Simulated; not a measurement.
# BAs monolayer: modes against uniaxial strain along a, the zigzag direction, with the width clamped, part 2 of 3

Aim: how do the optical modes of BAs monolayer shift and split under this strain?

DFT PBE, scalar-relativistic, plane waves, PAW; PAW set soft_1.

So far: The structure; Bringing the structure to rest.

## 3. Tight relaxation

Phonons need small forces and stress, so the relaxation is finished with tight tolerances on 9×9×1 k points.

input.yaml reads:

```yaml
crystal:
  lattice:
    - [3.3844683208, 0.0, 0.0]
    - [-1.6922341604, 2.9310355441, 0.0]
    - [0.0, 0.0, 23.8]
  atoms:
    - { symbol: B, position: [0.3333333333, 0.6666666667, 0.4201680672] }
    - { symbol: As, position: [0.6666666667, 0.3333333333, 0.4201680672] }
  periodic: [true, true, false]
kpoints:
  mp_grid: { grid: [9, 9, 1] }
hamiltonian:
  xc: pbe
  pseudopotentials: { kind: paw, paw: { folder: soft_1 } }
scf:
  occupations: { method: fixed }
output:
  forces: true
  stress: true
  eigenvalues: true
  write_density: true
  write_potential: true
  elf: true
  volumetric_format: npy
relax:
  adjacent_minimum: "off"
  f_tol: 0.001
  max_steps: 60
  cell: { stress_2d_tol: 0.002 }
```

Started as:

```sh
dft run input.yaml --threads 4 --pin off --max-ram 16384MiB --backend cpu --events-out ev --progress --plain --runs-dir out
```

Numbers of over 12 decimals in the logs are rounded to 6 here.

The log of the run:

```text
[...]
Crystal: 2 atoms, lattice volume = 236.096 Å³
Basis set: ecut = 420 eV, 4651 PW (Γ), exchange–correlation on 48×48×320 points (8 copies of the dense FFT grid, shifted against one another)
Bands: 13, of which v1, the nominal top of the filled ones, is band 9 counted from 1 (8 counted from 0)
Symmetry: 12 space group operations
[...]
k-points: 12 of 81 (time reversal used)
[...]
° read free of the cell's end (the report's vacuum.weakly_bound_levels)
--- Relaxed structure (1 steps of the walk, 1 accepted, 1 SCFs on fresh bases) ---
[...]
cell:  # Å, volume = 236.0959 Å³
    - [3.384468, 0.0, 0.0]
    - [-1.692234, 2.931036, 0.0]
    - [0.0, 0.0, 23.8]
  atoms:
    - { symbol: B, position: [0.333333, 0.666667, 0.420168] }
    - { symbol: As, position: [0.666667, 0.333333, 0.420168] }
[key lines of the parts left out:]
SCF converged after 7 iterations
Free energy (F): -5011.348326 eV
Fermi energy:    -4.908456 eV
P = ½ c Tr σ = -0.0002 N/m
```

It took 2.3 s on 4 threads of Arm Neoverse V2, shared host; peak memory 0.46 GiB.

Little changed from the start: no atom moved by 0.005 Å and no cell edge by 0.1 %.

Valence density in the ab plane at fractional z = 0.420, with atoms of B and As within 0.2 Å of it. It is the smooth field of the valence electrons, not physical close to the nuclei.

Ten steps, logarithmic in the rise over the least value, from '_' (0 e/Å³) to '@' (41 e/Å³):
```
__________....::::::....__________
________....::::::::....__________
______......::::::......__________
____......::::::::......__________
........::......::................
....::::::....::::::..............
::::::::::..::::::::::::::::::::::
::::::::::::::::::::::::======::::
::::::......::::::::--++####++--::
::............::::--**%%@@%%**--::
..............::::++%%@@@@%%++::::
..________....::==##@@@@@@##==::..
__________....::==##%%%%##==::....
__________....::==++**++==::....__
__________....::::----::::....____
__________....::::::::::....______
__________....::::::::....________
```
Columns run along a (3.4 Å), rows up along b (3.4 Å). Atoms in or near the plane, at fractional coordinates: B at (0.33, 0.67), As at (0.67, 0.33).

ELF in the ab plane at fractional z = 0.420, with atoms of B and As within 0.2 Å of it. It is the smooth field of the valence electrons, not physical close to the nuclei.

Ten even steps from '0' (0.00) to '9' (0.90):
```
00135799999753100
01246899998642100
23456666666543211
45665211256654333
67862000268765445
89961001699865557
99961016999765567
99962269998643468
99965699986311368
99866899862000268
87656787630000367
65445666410001466
43234555310013555
21123455432345543
00013456666665431
00013577888765310
00024689999864200
```
Columns run along a (3.4 Å), rows up along b (3.4 Å). Atoms in or near the plane, at fractional coordinates: B at (0.33, 0.67), As at (0.67, 0.33).

Electrostatic potential energy in the ab plane at fractional z = 0.420, with atoms of B and As within 0.2 Å of it. With pseudopotentials it is smooth inside the atoms' cores, unlike the true potential.

Values in eV, 14 rows by 14 columns, each cell a mean:
```
 -3  -3  -4  -6  -9 -13 -16 -15 -12  -8  -5  -4  -3  -3
 -3  -4  -5  -9 -17 -27 -30 -25 -15  -8  -5  -4  -3  -3
 -5  -6  -9 -20 -35 -43 -44 -34 -18  -8  -5  -5  -5  -5
 -7  -9 -18 -36 -46 -47 -46 -35 -17  -8  -7  -9  -9  -8
-11 -13 -28 -44 -47 -47 -43 -27 -13 -12 -16 -19 -19 -16
-16 -18 -33 -45 -47 -43 -31 -18 -17 -22 -22 -22 -23 -23
-18 -17 -28 -38 -37 -28 -19 -19 -22 -15  -7  -9 -17 -23
-16 -13 -18 -21 -19 -14 -18 -21 -11   7  11   5 -13 -23
-12  -9  -9 -10  -9 -14 -21 -14   7  16  17   7 -15 -22
 -7  -6  -5  -6  -8 -18 -21  -5  13  17  11  -6 -21 -17
 -5  -4  -4  -5 -10 -21 -20  -5   9   9  -6 -20 -19 -10
 -4  -3  -4  -5 -11 -21 -22 -15 -10 -14 -21 -19 -11  -6
 -3  -3  -4  -5 -10 -19 -23 -23 -22 -22 -17 -10  -6  -4
 -3  -3  -4  -5  -8 -14 -18 -20 -18 -13  -8  -5  -4  -3
```
Columns run along a (3.4 Å; values clipped at the 3rd and 97th percentile), rows up along b (3.4 Å). Atoms in or near the plane, at fractional coordinates: B at (0.33, 0.67), As at (0.67, 0.33).

The forces vanish by symmetry, within the tolerances set.

## 4. Zone-centre response at rest

Phonons follow from the second derivative of the energy, found here by linear response.

The modes at rest are the reference of the series.

input.yaml, the sections that differ from step 3:

```yaml
output:
  eigenvalues: true
phonons:
  method: dfpt
# crystal, kpoints, hamiltonian, scf: as in step 3
# relax: removed
```

The log of the run:

```text
Warning: crystal.symmetry: narrowed to the stabiliser of the run's FFT grids — unitary ops 12 → 6. A phonons.method: dfpt run fills in the rows of the dynamical matrix that it does not solve by its symmetry operations, which is exact only for operations that map its FFT grids onto themselves: filled in by any other, the frequencies could depend on the order in which like atoms are typed, or, by more than the grids' own error, on where the crystal sits among the grids' points. Excluded: 6 operations. The run can therefore solve more perturbations, solve them on more k-points, or both, and cost more. [rest of the remark cut]
[...]
Crystal: 2 atoms, lattice volume = 236.096 Å³
Basis set: ecut = 420 eV, 4651 PW (Γ), exchange–correlation on 48×48×320 points (8 copies of the dense FFT grid, shifted against one another)
Bands: 13, of which v1, the nominal top of the filled ones, is band 9 counted from 1 (8 counted from 0)
Symmetry: 12 space group operations
k-points: 25 of 81 (irreducible under 2 space group operations, time reversal used)
[...]
SCF iter   1: F=—  HF=-5011.992368 eV  |F-HF|=—  |Δ(HF+E_count)|=         —  Δρ=2.64e-2  dr2=2.35e0  ethr=3.10e-3  ⟨swp⟩=6.0  Hψ=1921  notcnv=0  defer=43
[...]
SCF iter   9: F=-5011.348326 eV  HF=-5011.348326 eV  |F-HF|=4.91e-11  |Δ(HF+E_count)|=  7.00e-11  Δρ=1.78e-7  dr2=8.97e-11  ethr=1.00e-12  ⟨swp⟩=17.6  Hψ=3227  notcnv=0
SCF 1 converged in 9 iterations: F = -5011.348326 eV  dr2 = 8.97e-11
[...]
DFPT response loops at Γ: preconditioner auto → none (the input reference at scf.mixing.eps_inf says where Resta's filter doesn't serve); β = 0.50; Broyden in place of MSR1
SCF converged after 9 iterations
Free energy (F): -5011.348326 eV
[...]
Internal energy: -5011.348326 eV  (E = F + TS)
E sigma→0 (E₀):  -5011.348326 eV
Fermi energy:    -4.908458 eV
[...]
--- Band table (eV; the first three rows and the last of 25) ---
  k-point 0: bands = [... 5 lower, -18.7266, -8.8248, -6.4434, -6.4434, -1.3031 (-1.3032°), -1.1161 (-1.1162°), -0.2618, -0.0914]
  k-point 1: bands = [... 5 lower, -18.5566, -8.6319, -7.4925, -6.7965, -1.1074 (-1.1075°), -0.9687 (-0.9688°), -0.0538, 0.4668]
  k-point 2: bands = [... 5 lower, -18.0584, -9.4844, -8.0640, -7.5000, -1.5593, -0.4187 (-0.4189°), 0.2050, 0.6517]
  k-point 24: bands = [... 5 lower, -16.8600, -11.7078, -9.6105, -6.6421, -2.1895, 0.3707, 1.2244, 1.9842]
  ° read free of the cell's end (the report's vacuum.weakly_bound_levels)
--- Phonons (Γ-DFPT): 4 representative perturbations + reference, on 25 of 81 k-points (Σ response iterations 16) ---
  ASR residual: 2.948e-4 → 0.000e0 eV/Å²; symmetrization residual: 8.859e-7 eV/Å²
  The last average, over the group as it would stand without the narrowing to the FFT grids, took up to 1.066e-14 eV/Å² of the zone centre's force constants
  ASR residual per site (eV/Å²): 2.95e-4 2.35e-4
  Γ frequencies (cm⁻¹): 0.00 0.00 0.00 185.76 805.42 805.42
  non-analytic LO–TO correction: not included (Born effective charges unavailable; polar crystals: no LO–TO splitting at Γ)
```

Wall time 8.2 s (4 threads); peak memory 0.7 GiB.

Reading the cycles: dr2 is the Hartree energy of the density residual (eV), the measure of convergence; HF is the Harris–Foulkes estimate of the energy, which meets the free energy F at convergence.

Numbers from this step:

```
sum-rule residual before enforcement                    : 2.95e-4 eV/Å²
point group                                             : -6m2
highest optical mode at the zone centre (no LO-TO term) : 805.4 cm⁻¹
lowest optical zone-centre mode                         : 185.8 cm⁻¹
```

Without the LO-TO term. Patterns of degenerate modes are one choice out of their space. Modes at Γ, with each element's share of the kinetic energy:

```
mode  frequency (cm⁻¹)  symmetry  B %  As %
   1               0.0  acoustic   13    87
   2               0.0  acoustic   13    87
   3               0.0  acoustic   13    87
   4             185.8      A2''   87    13
   5             805.4        E'   87    13
   6             805.4        E'   87    13
```

Displacements in mode 4 (185.8 cm⁻¹), the largest set to 1:
```
B1   0.00  0.00  1.00
As2  0.00  0.00 -0.14
```

Displacements in mode 5 (805.4 cm⁻¹), the largest set to 1:
```
B1   0.00  1.00  0.00
As2  0.00 -0.14  0.00
```

Before it was imposed, the acoustic sum rule was missed by 2.9e-4 eV/Å². Small misses are needed for a sound result but don't prove that mesh and cutoff are converged. The lowest optical mode is real, 186 cm⁻¹.

## 5. A member of the series: uniaxial strain of +5 % along a, the zigzag direction, with the width clamped

The cell takes a uniaxial strain of +5 % along a, the zigzag direction, with the width clamped. The cell is held, and the atoms relax in it.

input.yaml, the sections that differ from step 4:

```yaml
crystal:
  lattice:
    - [3.5536917368, 0.0, 0.0]
    - [-1.7768458684, 2.9310355441, 0.0]
    - [0.0, 0.0, 23.8]
  atoms:
    - { symbol: B, position: [0.3319083348, 0.6638166695, 0.4201680672] }
    - { symbol: As, position: [0.6680916652, 0.3361833305, 0.4201680672] }
  periodic: [true, true, false]
scf:
  occupations: { method: gaussian, width: 0.02 }
output:
  forces: true
  stress: true
  eigenvalues: true
relax:
  adjacent_minimum: "off"
  f_tol: 0.001
  max_steps: 60
# kpoints, hamiltonian: as in step 4
# phonons: removed
```

The log of the run:

```text
[...]
° read free of the cell's end (the report's vacuum.weakly_bound_levels)
--- Relaxed structure (4 steps of the walk, 4 accepted, 0 SCFs on fresh bases) ---
  F+E_penalty+E_count = -5011.26008771 eV   max|allowed force component| = 2.016e-5 eV/Å
  cell:  # Å, volume = 247.9007 Å³
    - [3.5536917368, 0.0, 0.0]
    - [-1.7768458684, 2.9310355441, 0.0]
    - [0.0, 0.0, 23.8]
  atoms:
    - { symbol: B, position: [0.331632, 0.663264, 0.420168] }
    - { symbol: As, position: [0.668368, 0.336736, 0.420168] }
[key lines of the parts left out:]
SCF converged after 2 iterations
Free energy (F): -5011.260088 eV
Fermi energy:    -4.611432 eV
P = ½ c Tr σ = -3.4132 N/m
```

It took 7 s on 4 threads; peak memory 0.51 GiB; 26 s of CPU time.

No atom moved by 0.005 Å in the relaxation.

Numbers from this step:

```
gap on the k-mesh : 0.8373 eV
area per atom     : 5.208 Å²
```

The largest force component left is 0.020 meV/Å.

## 6. Modes of this member: uniaxial strain of +5 % along a, the zigzag direction, with the width clamped

The zone-centre modes follow for uniaxial strain of +5 % along a, the zigzag direction, with the width clamped.

input.yaml, the sections that differ from step 5:

```yaml
crystal:
  lattice:
    - [3.5536917368, 0.0, 0.0]
    - [-1.7768458684, 2.9310355441, 0.0]
    - [0.0, 0.0, 23.8]
  atoms:
    - { symbol: B, position: [0.331632063, 0.6632641259, 0.4201680672] }
    - { symbol: As, position: [0.668367937, 0.3367358741, 0.4201680672] }
  periodic: [true, true, false]
scf:
  occupations: { method: fixed }
output:
  eigenvalues: true
phonons:
  method: dfpt
# kpoints, hamiltonian: as in step 5
# relax: removed
```

The log of the run:

```text
[...]
Crystal: 2 atoms, lattice volume = 247.901 Å³
Basis set: ecut = 420 eV, 4843 PW (Γ), exchange–correlation on 48×48×320 points (8 copies of the dense FFT grid, shifted against one another)
Bands: 13, of which v1, the nominal top of the filled ones, is band 9 counted from 1 (8 counted from 0)
Symmetry: 4 space group operations
k-points: 25 of 81 (irreducible under 2 space group operations, time reversal used)
[...]
SCF iter   1: F=—  HF=-5011.741597 eV  |F-HF|=—  |Δ(HF+E_count)|=         —  Δρ=2.28e-2  dr2=1.78e0  ethr=3.10e-3  ⟨swp⟩=5.8  Hψ=1885  notcnv=0  defer=43
[...]
SCF iter   9: F=-5011.260088 eV  HF=-5011.260088 eV  |F-HF|=3.73e-11  |Δ(HF+E_count)|=   5.18e-9  Δρ=1.65e-7  dr2=5.62e-11  ethr=1.00e-12  ⟨swp⟩=17.2  Hψ=3479  notcnv=0
SCF 1 converged in 9 iterations: F = -5011.260088 eV  dr2 = 5.62e-11
[...]
SCF converged after 9 iterations
Free energy (F): -5011.260088 eV
[...]
Internal energy: -5011.260088 eV  (E = F + TS)
E sigma→0 (E₀):  -5011.260088 eV
Fermi energy:    -5.030085 eV
[...]
--- Band table (eV; the first three rows and the last of 25) ---
  k-point 0: bands = [... 5 lower, -18.4575, -8.6336, -6.7705, -6.4176, -2.2899, -1.2187 (-1.2189°), -0.6086, -0.2598]
  k-point 1: bands = [... 5 lower, -18.2882, -8.4434, -7.4427, -7.1296, -2.0895, -1.0164 (-1.0165°), -0.0538, 0.1234]
  k-point 2: bands = [... 5 lower, -17.7922, -9.3722, -7.8833, -7.8395, -2.5019, -0.3945 (-0.3946°), -0.0698, 0.6146]
  k-point 24: bands = [... 5 lower, -16.8197, -11.6278, -9.4941, -6.6853, -2.3744, 0.2383, 1.0531, 1.8369]
  ° read free of the cell's end (the report's vacuum.weakly_bound_levels)
[...]
ASR residual: 2.648e-4 → 0.000e0 eV/Å²; symmetrization residual: 9.498e-7 eV/Å²
[...]
ASR residual per site (eV/Å²): 2.65e-4 8.86e-5
  Γ frequencies (cm⁻¹): 0.00 0.00 0.00 193.47 709.60 752.17
[...]
```

Elapsed: 12 s, on 4 threads; peak memory 0.72 GiB; 44 s of CPU time.

This step gave:

```yaml
sum_rule_residual_before_enforcement: 2.65e-4 eV/Å²
point_group: mm2
highest_optical_mode_at_the_zone_centre_no_lo_to_term: 752.2 cm⁻¹
lowest_optical_zone_centre_mode: 193.5 cm⁻¹
```

Without the LO-TO term. Patterns of degenerate modes are one choice out of their space. The modes at Γ (shares of kinetic energy by element, %):

```
mode  frequency (cm⁻¹)  symmetry  B %  As %
   1               0.0  acoustic   13    87
   2               0.0  acoustic   13    87
   3               0.0  acoustic   13    87
   4             193.5        B1   87    13
   5             709.6        B2   87    13
   6             752.2        A1   87    13
```

Displacements in mode 4 (193.5 cm⁻¹), the largest set to 1:
```
B1   0.00  0.00  1.00
As2  0.00  0.00 -0.14
```

Displacements in mode 6 (752.2 cm⁻¹), the largest set to 1:
```
B1   0.00  1.00  0.00
As2  0.00 -0.14  0.00
```

The lowest optical mode is real, 193 cm⁻¹, and the highest lies at 752.2 cm⁻¹.

Between step 4 and this run (strain 5 %) the value for the highest optical mode at the zone centre (no LO-TO term) moves from 805 cm⁻¹ to 752 cm⁻¹ (-7 %).

## 7. Relaxation of a member: uniaxial strain of -3 % along a, the zigzag direction, with the width clamped

The cell takes a uniaxial strain of -3 % along a, the zigzag direction, with the width clamped. The cell is held, and the atoms relax in it.

input.yaml, the sections that differ from step 6:

```yaml
crystal:
  lattice:
    - [3.2829342712, 0.0, 0.0]
    - [-1.6414671356, 2.9310355441, 0.0]
    - [0.0, 0.0, 23.8]
  atoms:
    - { symbol: B, position: [0.3342331452, 0.6684662904, 0.4201680672] }
    - { symbol: As, position: [0.6657668548, 0.3315337096, 0.4201680672] }
  periodic: [true, true, false]
scf:
  occupations: { method: gaussian, width: 0.02 }
output:
  forces: true
  stress: true
  eigenvalues: true
relax:
  adjacent_minimum: "off"
  f_tol: 0.001
  max_steps: 60
# kpoints, hamiltonian: as in step 6
# phonons: removed
```

The log of the run:

```text
[...]
Crystal: 2 atoms, lattice volume = 229.013 Å³
Basis set: ecut = 420 eV, 4519 PW (Γ), exchange–correlation on 48×48×320 points (8 copies of the dense FFT grid, shifted against one another)
Bands: 13, of which v1, the nominal top of the filled ones, is band 9 counted from 1 (8 counted from 0)
Symmetry: 4 space group operations
[...]
° read free of the cell's end (the report's vacuum.weakly_bound_levels)
--- Relaxed structure (5 steps of the walk, 5 accepted, 0 SCFs on fresh bases) ---
  F+E_penalty+E_count = -5011.31139786 eV   max|allowed force component| = 1.731e-5 eV/Å
  cell:  # Å, volume = 229.0130 Å³
    - [3.2829342712, 0.0, 0.0]
    - [-1.6414671356, 2.9310355441, 0.0]
    - [0.0, 0.0, 23.8]
  atoms:
    - { symbol: B, position: [0.334727, 0.669453, 0.420168] }
    - { symbol: As, position: [0.665273, 0.330547, 0.420168] }
[key lines of the parts left out:]
SCF converged after 2 iterations
Free energy (F): -5011.311398 eV
Fermi energy:    -4.473035 eV
P = ½ c Tr σ = 2.6320 N/m
```

It took 7.3 s on 4 threads; peak memory 0.49 GiB; 27 s of CPU time.

[end of part 2 of 3]

[Logs are printed without paths, hosts, clocks, repeated set-up lines and the standing remarks that a program may print on its own settings, such as how far it seeks lower states.]

[Hosts, paths, dates, database ids (printed as entryN), source tags and the programs' standing remarks are cut or masked in the printed files.]
